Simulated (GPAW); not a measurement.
Entries from a set of simulations; values are calculated unless marked as measured.

```
! title: Screening of a field by OH/Ta(110)
! method: GPAW, PAW setups; slab in vacuum (and 2 further levels or steps)
! program: GPAW 26.7.0
! settings of one run: mode pw, cutoff 500 eV, PBE, k mesh (12, 12), fermi-dirac smearing, smearing width 0.1 eV, nbands 160, dipole on, probe 6.8 Å
! cost: 9 runs, 3.6 h in all on 1 thread of Arm Neoverse V1, shared host (the runs of this entry)
! notes: A step this large can push the bands of the two faces into overlap; where that closed the gap, the step is pinned by the semilocal gap, which is too small. The in-plane lattice was kept as typed, which isn’t the functional’s own and leaves some strain; spin-orbit coupling and temperature are left out.
! work function, upper and lower face: 1.651 and 4.789 eV
! dipole along the normal: 0.135 e Å
! induced dipole per field: 0.593 e Å per V/Å
! out-of-plane polarisability per area, α/(ε0 A): 13.9 Å
CELL_PARAMETERS angstrom
2.34052 -1.65500 0.00000
2.34052 1.65500 0.00000
0.00000 0.00000 28.36157
ATOMIC_POSITIONS crystal
Ta 0.00000 0.00000 0.31733
Ta 0.50000 0.50000 0.39986
Ta 0.00000 0.00000 0.48102
Ta 0.50000 0.50000 0.56696
O 0.50000 0.50000 0.63350
H 0.50000 0.50000 0.66759
```

[Logs are printed without paths, hosts, clocks, repeated set-up lines and the standing remarks that a program may print on its own settings, such as how far it seeks lower states.]

[Hosts, paths, dates, database ids (printed as entryN), source tags and the programs' standing remarks are cut or masked in the printed files.]
